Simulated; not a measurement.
```json
{"subject": "The energy per atom of O2 molecule", "lattice_ang": [[12.0, 0.0, 0.0], [0.0, 12.5, 0.0], [0.0, 0.0, 13.0]], "atoms": [["O", 0.45, 0.47, 0.4539], ["O", 0.45, 0.47, 0.5461]], "method": "plane-wave PAW DFT, B3LYP; relaxation of a reference phase for chemical potentials; PAW set soft_1", "program": "unnamed code", "settings": "cutoff 420 eV, 1×1×1 k-mesh, PAW set soft 1, starting moments 1 1 μB", "cost": "1 run, 46 s in all on 4 threads of Arm Neoverse V1, shared host (the runs of this entry)", "notes": "The run is spin-polarised, with a total moment of 2.00 μB a cell (absolute 2.07). Values taken over the cell’s volume include its vacuum. The program’s warnings: stability check not made.", "results": {"bond_length": "1.200 Å", "total_moment_per_atom": "1.00 μB"}}
```

[Logs are printed without paths, hosts, clocks, repeated set-up lines and the standing remarks that a program may print on its own settings, such as how far it seeks lower states.]

[Hosts, paths, dates, database ids (printed as entryN), source tags and the programs' standing remarks are cut or masked in the printed files.]
